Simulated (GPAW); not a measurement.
# Core-hole calculation of the S K edge in zinc-blende (ZnS)₁₋ₓ(CdS)ₓ at x = 0.875

What does the S K edge look like in zinc-blende (ZnS)₁₋ₓ(CdS)ₓ at x = 0.875?

Method: X-ray absorption from dipole matrix elements to empty bands, plane-wave PAW PBE, in GPAW 26.7.0.

**1. The structure**

The cell holds 16 atoms: 7 Cd, 8 S and 1 Zn. Its edges and angles: a = 8.158 Å, b = 8.158 Å, c = 8.158 Å, α = 60.0°, β = 60.0°, γ = 60.0°. 16-atom zinc-blende cell, 7 of 8 Zn sites taken by Cd at random, lattice constants typed for the ends and interpolated (Vegard).

**2. Relaxation**

Bond lengths around the absorber set the edge shape, so the atoms are relaxed before any spectrum.

Contents of relax.py:

```python
import numpy as np
from ase import Atoms
from ase.parallel import parprint, paropen
from gpaw import GPAW, PW, FermiDirac, Mixer, MixerDif, setup_paths
from ase.optimize import BFGS

atoms = Atoms('CdSCdSCdSZnSCdSCdSCdSCdS',
    cell=[[0, 5.76875, 5.76875],
     [5.76875, 0, 5.76875],
     [5.76875, 5.76875, 0]],
    scaled_positions=[[0.999182, 0.000905, 0.000129],
     [0.122831, 0.122306, 0.128615],
     [0.003227, 0.999191, 0.498582],
     [0.123449, 0.127053, 0.62251],
     [0.002712, 0.498918, 0.00124],
     [0.125192, 0.62489, 0.121924],
     [0.002766, 0.496716, 0.504538],
     [0.124904, 0.623568, 0.620241],
     [0.496246, 0.996969, 0.000426],
     [0.623413, 0.12779, 0.129078],
     [0.500452, 0.00064, 0.500762],
     [0.62475, 0.124967, 0.624973],
     [0.496107, 0.502922, 0.001529],
     [0.623131, 0.625446, 0.125021],
     [0.500209, 0.500848, 0.498008],
     [0.625086, 0.627219, 0.62757]],
    pbc=True)
atoms.calc = GPAW(legacy_gpaw=True, mode=PW(400, force_complex_dtype=True), xc='PBE', setups={},
    kpts={'size': (3, 3, 3), 'gamma': True}, occupations=FermiDirac(0.08),
    charge=0, mixer=Mixer(0.1, 5, 50), maxiter=150,
    convergence={'density': 0.0001, 'eigenstates': 1e-6}, txt='relax.txt')
steps = []
opt = BFGS(atoms, logfile='-')
opt.attach(lambda: steps.append([atoms.get_potential_energy(), float(np.linalg.norm(atoms.get_forces(), axis=1).max())]))
done = opt.run(fmax=0.05, steps=30)
out = dict(done=bool(done), steps=steps, frac=atoms.get_scaled_positions().tolist())
import json
with paropen('out.json', 'w') as f:
    json.dump(out, f)
```

On the command line:

```sh
> OMP_NUM_THREADS=1 mpirun -n 4 gpaw python relax.py
```

Numbers of over 12 decimals in the logs are rounded to 6 here.

The program printed:

```text
Input parameters:
  convergence: {density: 0.0001,
                eigenstates: 1e-06}
  kpts: {gamma: True,
         size: (3, 3, 3)}
  maxiter: 150
  mixer: {backend: pulay,
          beta: 0.1,
          method: separate,
          nmaxold: 5,
          weight: 50}
  mode: {ecut: 400.0,
         force_complex_dtype: True,
         name: pw}
  occupations: {fixmagmom: False,
                name: fermi-dirac,
[...]
Forces in eV/Ang:
[...]
14 Cd    0.01382    0.00880    0.00331
 15 S     0.00805   -0.01113   -0.01136
Step     Time          Energy          fmax
BFGS:    0 04:07:46      -49.850880        1.221680
BFGS:    1 04:08:22      -49.921624        1.107023
BFGS:    2 04:09:16      -50.145016        0.257091
BFGS:    3 04:09:56      -50.154765        0.170744
[...]
BFGS:    8 04:12:38      -50.162476        0.101939
BFGS:    9 04:13:08      -50.165063        0.028248
[key lines of the parts left out:]
Converged after 6 iterations.
Dipole moment: (-17.461033, -21.743653, -21.562356) |e|*Ang
Free energy:    -50.165063
Fermi level: 4.35714
```

It took 6.5 min on 4 MPI ranks of Arm Neoverse V2, shared host; peak memory 0.37 GiB; 26 min of CPU time.

In 9 steps the energy fell by 314 meV (energies extrapolated to zero smearing) and the largest force to 0.028 eV/Å. Atom 6 (S; the text counts from 1, the script from 0) is among those that moved most, by 0.16 Å.

**3. Ground state of the crystal**

A plain self-consistent run shows whether there is a gap, which decides the set-up of the core-hole run.

Contents of scf.py:

```python
import numpy as np
from ase import Atoms
from ase.parallel import parprint, paropen
from gpaw import GPAW, PW, FermiDirac, Mixer, MixerDif, setup_paths
from gpaw.test import gen
setup_paths.insert(0, '.')
gen('S', name='nch1s', xcname='PBE', corehole=(1, 0, 0), write_xml=True)
from gpaw.mpi import world
world.barrier()

atoms = Atoms('CdSCdSCdSZnSCdSCdSCdSCdS',
    cell=[[0, 5.76875, 5.76875],
     [5.76875, 0, 5.76875],
     [5.76875, 5.76875, 0]],
    scaled_positions=[[0.9991669, 0.9994643, 0.998556],
     [0.1239494, 0.1242807, 0.1255628],
     [0.0015717, 0.9973266, 0.502139],
     [0.1184852, 0.1439243, 0.6187027],
     [0.0022301, 0.5006494, 0.9979719],
     [0.1167226, 0.6190897, 0.1451726],
     [0.9998845, 0.4993238, 0.5005131],
     [0.1196644, 0.6175453, 0.6182973],
     [0.4987946, 0.9997627, 0.0008413],
     [0.6229247, 0.1258189, 0.1256099],
     [0.4987556, 0.9991377, 0.5021586],
     [0.6251053, 0.1253802, 0.6258384],
     [0.4967232, 0.5024583, 0.9994462],
     [0.6255297, 0.624869, 0.1247738],
     [0.4997284, 0.5019486, 0.5011661],
     [0.6445701, 0.6188876, 0.6192445]],
    pbc=True)
atoms.calc = calc = GPAW(legacy_gpaw=True, mode=PW(400, force_complex_dtype=True), xc='PBE', setups={1: 'nch1s'},
    kpts={'size': (3, 3, 3), 'gamma': True}, occupations=FermiDirac(0.05),
    charge=0, mixer=Mixer(0.1, 5, 50), maxiter=150,
    convergence={'density': 0.0001, 'eigenstates': 1e-6}, txt='scf.txt')
energy = atoms.get_potential_energy() + calc.get_reference_energy()
ef = calc.get_fermi_level()
out = dict(energy=energy, fermi=ef, forces=atoms.get_forces().tolist())
parprint(f'all-electron energy {energy:.4f} eV, Fermi level {ef:.4f} eV')
ev = np.array([[calc.get_eigenvalues(k, s) for k in range(len(calc.get_ibz_k_points()))] for s in range(calc.get_number_of_spins())])
out['homo'], out['lumo'], out['counts'] = ev[ev < ef].max(), ev[ev > ef].min(), sorted(set((ev < ef).sum((0, 2)).tolist()))
out['filled'] = (ev[:, 0] < ef).sum(1).tolist()
import json
with paropen('out.json', 'w') as f:
    json.dump(out, f)
```

On the command line:

```sh
> OMP_NUM_THREADS=1 mpirun -n 4 gpaw python scf.py
```

The program printed:

```text
Input parameters:
  convergence: {density: 0.0001,
                eigenstates: 1e-06}
  kpts: {gamma: True,
         size: (3, 3, 3)}
  maxiter: 150
  mixer: {backend: pulay,
          beta: 0.1,
          method: separate,
          nmaxold: 5,
          weight: 50}
  mode: {ecut: 400.0,
         force_complex_dtype: True,
         name: pw}
  occupations: {fixmagmom: False,
                name: fermi-dirac,
                width: 0.05}
  setups: {1: nch1s}
  xc: PBE

Initialize ...

[... PAW data sets ...]

Reference energy: -1200934.114490  # eV

Spin-paired calculation

[... convergence settings ...]
Symmetries present (total): 1
  [... symmetry matrices ...]

27 k-points: 3 x 3 x 3 Monkhorst-Pack grid
14 k-points in the irreducible part of the Brillouin zone
       k-points in crystal coordinates                weights
   0:     0.00000000    0.00000000    0.00000000          1/27
   1:     0.00000000    0.00000000    0.33333333          2/27
   2:     0.00000000    0.33333333   -0.33333333          2/27
   3:     0.00000000    0.33333333    0.00000000          2/27
   4:     0.00000000    0.33333333    0.33333333          2/27
   5:     0.33333333   -0.33333333   -0.33333333          2/27
   6:     0.33333333   -0.33333333    0.00000000          2/27
   7:     0.33333333   -0.33333333    0.33333333          2/27
   8:     0.33333333    0.00000000   -0.33333333          2/27
   9:     0.33333333    0.00000000    0.00000000          2/27
          ...
  13:     0.33333333    0.33333333    0.33333333          2/27

Wave functions: Plane wave expansion
  Cutoff energy: 400.000 eV
  Number of coefficients (min, max): 6879, 6975
  Pulay-stress correction: 0.000000 eV/Ang^3 (de/decut=0.000000)
  Using FFTW library
  Wavefunction extrapolation:
    Improved wavefunction reuse through dual PAW basis

Occupation numbers: Fermi-Dirac:
  width: 0.0500  # eV

Eigensolver
   Davidson(niter=2)

Densities:
  Coarse grid: 40*40*40 grid
  Fine grid: 80*80*80 grid
  Total Charge: 0.000000

Density mixing:
  Method: separate
  Backend: pulay
  Linear mixing parameter: 0.1
  old densities: 5
  Width of damping distribution: 1.1
  Damping of long wavelength oscillations: 50

[... Hamiltonian set-up ...]
Number of atoms: 16
Number of atomic orbitals: 104
Number of bands in calculation: 91
Number of valence electrons: 144
Bands to converge: occupied

... initialized

Initializing position-dependent things.

Density initialized from atomic densities
Creating initial wave functions:
  91 bands from LCAO basis set

                                       Cd

                       Zn

                            Cd
                         S    Cd
                S  Cd
                     Cd
                  S
                          Cd
         S             S
                            Cd
               S
                S

       S

Atomic positions and initial magnetic moments

Positions:
   0 Cd    11.526080   11.524364   11.529604    ( 0.0000,  0.0000,  0.0000)
   1 S      1.441285    1.439374    1.431977    ( 0.0000,  0.0000,  0.0000)
   2 Cd     8.650042    2.905781    5.762395    ( 0.0000,  0.0000,  0.0000)
   3 S      4.399405    4.252653    1.513775    ( 0.0000,  0.0000,  0.0000)
   4 Cd     8.645172    5.769915    2.900986    ( 0.0000,  0.0000,  0.0000)
   5 S      4.408838    1.510808    4.244717    ( 0.0000,  0.0000,  0.0000)
   6 Zn     5.767809    8.655419    8.648558    ( 0.0000,  0.0000,  0.0000)
[...]
13 S      4.324502    4.328313    7.213238    ( 0.0000,  0.0000,  0.0000)
  14 Cd     5.786718    5.773910    5.778424    ( 0.0000,  0.0000,  0.0000)
  15 S      7.142475    7.290630    7.288572    ( 0.0000,  0.0000,  0.0000)

Unit cell:
           periodic     x           y           z      points  spacing
  1. axis:    yes    0.000000    5.768750    5.768750    40     0.1665
  2. axis:    yes    5.768750    0.000000    5.768750    40     0.1665
  3. axis:    yes    5.768750    5.768750    0.000000    40     0.1665

  Lengths:   8.158244   8.158244   8.158244
  Angles:   60.000000  60.000000  60.000000

Effective grid spacing dv^(1/3) = 0.1817

iter:   1   -53.972940
iter:   2   -52.459135   -1.18  -1.12
iter:   3   -50.220579   -1.25  -1.21
iter:   4   -50.213875   -2.51  -1.58
iter:   5   -50.926325   -1.67  -1.60
iter:   6   -50.187823   -2.09  -1.80
iter:   7   -50.183556   -2.34  -2.49
iter:   8   -50.165245c  -3.56  -2.60
iter:   9   -50.165159c  -3.98  -3.17
iter:  10   -50.164964c  -4.50  -3.19
iter:  11   -50.164895c  -4.79  -3.38
iter:  12   -50.164830c  -5.56  -3.73
iter:  13   -50.164745c  -5.72  -3.79
iter:  14   -50.164749c  -6.47c -3.97
iter:  15   -50.164745c  -6.38c -4.55c

Converged after 15 iterations.

Dipole moment: (-17.460789, -21.742601, -21.562055) |e|*Ang

Energy contributions relative to reference atoms: (reference = -1200934.114490)

Kinetic:       +152.852785
Potential:     -137.032083
External:        +0.000000
XC:             -67.530560
Entropy (-ST):   -0.000001
Local:           +1.545114
SIC:             +0.000000
--------------------------
Free energy:    -50.164746
Extrapolated:   -50.164745

Showing only first 2 kpts
 Kpt  Band  Eigenvalues  Occupancy
  0    70      3.70073    1.99999
  0    71      3.70082    1.99999
  0    72      4.89234    0.00002
  0    73      6.66280    0.00000

  1    70      3.50035    2.00000
  1    71      3.50113    2.00000
  1    72      6.04596    0.00000
  1    73      6.68837    0.00000

Fermi level: 4.32642

Gap: 1.192 eV
Transition (v -> c):
  (s=0, k=0, n=71, [0.00, 0.00, 0.00]) -> (s=0, k=0, n=72, [0.00, 0.00, 0.00])
No difference between direct/indirect transitions

Forces in eV/Ang:
  0 Cd   -0.02137    0.01191   -0.00339
  1 S     0.01147   -0.00903   -0.00848
  2 Cd    0.00191    0.01411    0.00539
  3 S     0.00061    0.00003    0.00244
  4 Cd    0.01213    0.00494    0.01472
  5 S    -0.01624   -0.00221    0.01482
  6 Zn    0.00363    0.00390    0.00494
[...]
13 S    -0.00899    0.00696   -0.01625
 14 Cd    0.01565   -0.00043   -0.00107
 15 S     0.01044   -0.00658   -0.00803
Scalar-relativistic atomic PBE calculation for S (Sulfur, Z=16)
Core hole in 1s state (1s occupation: 2.0)
450 radial gridpoints.
|------------------------------------------------|
|------------------------------------------------|
[... the atom generator's iteration count ...]

Energy contributions:
-------------------------
Kinetic:     +400.475044
XC:           -25.464799
Potential:   -774.020431
-------------------------
Total:       -399.010186

state      eigenvalue         ekin         rmax
-----------------------------------------------
1s^2.0 :   -88.400017   122.217219        0.063
2s^2.0 :    -7.779192    18.562705        0.388
2p^6.0 :    -5.751522    17.633089        0.326
3s^2.0 :    -0.634076     2.729428        1.412
3p^4.0 :    -0.257545     1.914451        1.605
-----------------------------------------------
(units: Bohr and Hartree)

Generating PAW setup
Kinetic energy of the core from tauc = 388.45302198035
Cutoffs:
rc(s)=1.840
rc(p)=1.850
rc(d)=1.700
rc(vbar)=1.720
rc(comp)=1.430
rc(nct)=1.850

Kinetic energy of the core states: 387.358382
Charge: 0.0
Core electrons: 10.0
Valence electrons: 6.0
Pseudo-core charge: 0.058697
Shape function alpha=4.890
Pseudo-electron charge 6.443685
state    eigenvalue         norm
--------------------------------
3s(2) :    -0.634076     1.192540
*s    :     0.365924
3p(4) :    -0.257545     0.999977
*p    :     0.742455
*d    :     0.000000
--------------------------------

Diagonalizing with gridspacing h=0.050

state   all-electron     PAW
-------------------------------
3s:      -0.634076    -0.634693
3p:      -0.257545    -0.257957
*d:                    0.042231
*f:                    0.074234
-------------------------------
all-electron energy -1200984.2792 eV, Fermi level 4.3264 eV
```

The job ended after 79 s (4 MPI ranks; peak memory 0.38 GiB; 5.3 min of CPU time).

The mesh shows a gap of 1.19 eV. The excited electron is kept all the same, so that all members of the series, with or without a gap, are treated alike.

**4. Cell without a hole, the energy reference**

The photon energy needs a difference of total energies, so the cell and mesh of the coming hole run are first run without a hole.

scf.py, as its differences from that of step 3:

```diff
@@ -32,3 +32,3 @@
 atoms.calc = calc = GPAW(legacy_gpaw=True, mode=PW(400, force_complex_dtype=True), xc='PBE', setups={1: 'nch1s'},
-    kpts={'size': (3, 3, 3), 'gamma': True}, occupations=FermiDirac(0.05),
+    kpts={'size': (3, 3, 3), 'gamma': True}, occupations=FermiDirac(0.02),
     charge=0, mixer=Mixer(0.1, 5, 50), maxiter=150,
```

The program printed:

```text
Input parameters:
  convergence: {density: 0.0001,
                eigenstates: 1e-06}
  kpts: {gamma: True,
         size: (3, 3, 3)}
  maxiter: 150
  mixer: {backend: pulay,
          beta: 0.1,
          method: separate,
          nmaxold: 5,
          weight: 50}
  mode: {ecut: 400.0,
         force_complex_dtype: True,
         name: pw}
  occupations: {fixmagmom: False,
                name: fermi-dirac,
[...]
3s(2) :    -0.634076     1.192540
*s    :     0.365924
3p(4) :    -0.257545     0.999977
*p    :     0.742455
*d    :     0.000000
--------------------------------

Diagonalizing with gridspacing h=0.050

state   all-electron     PAW
-------------------------------
3s:      -0.634076    -0.634693
3p:      -0.257545    -0.257957
*d:                    0.042231
*f:                    0.074234
-------------------------------
all-electron energy -1200984.2792 eV, Fermi level 4.1828 eV
[key lines of the parts left out:]
Converged after 15 iterations.
Dipole moment: (-17.460788, -21.742601, -21.562055) |e|*Ang
Free energy:    -50.164746
Fermi level: 4.18276
```

Elapsed: 79 s, on 4 MPI ranks; peak memory 0.38 GiB; 5.3 min of CPU time.

Reference energy: -1200984.279 eV with the cores included.

[end of part 1 of 3]

[Banner, clock and machine lines of the logs are left out without a mark of their own.]

[Logs are printed without paths, hosts, clocks, repeated set-up lines and the standing remarks that a program may print on its own settings, such as how far it seeks lower states.]

[Hosts, paths, dates, database ids (printed as entryN), source tags and the programs' standing remarks are cut or masked in the printed files.]

[Lists of maxima count a maximum above −3 eV only where it reaches 4 % of the highest in the window and stands out from its surroundings by 2 % of it (1.5 % where it reaches 55 %); shoulders and weaker maxima are passed over, and of the rest the first, up to two pre-edge ones and the few strongest are named.]
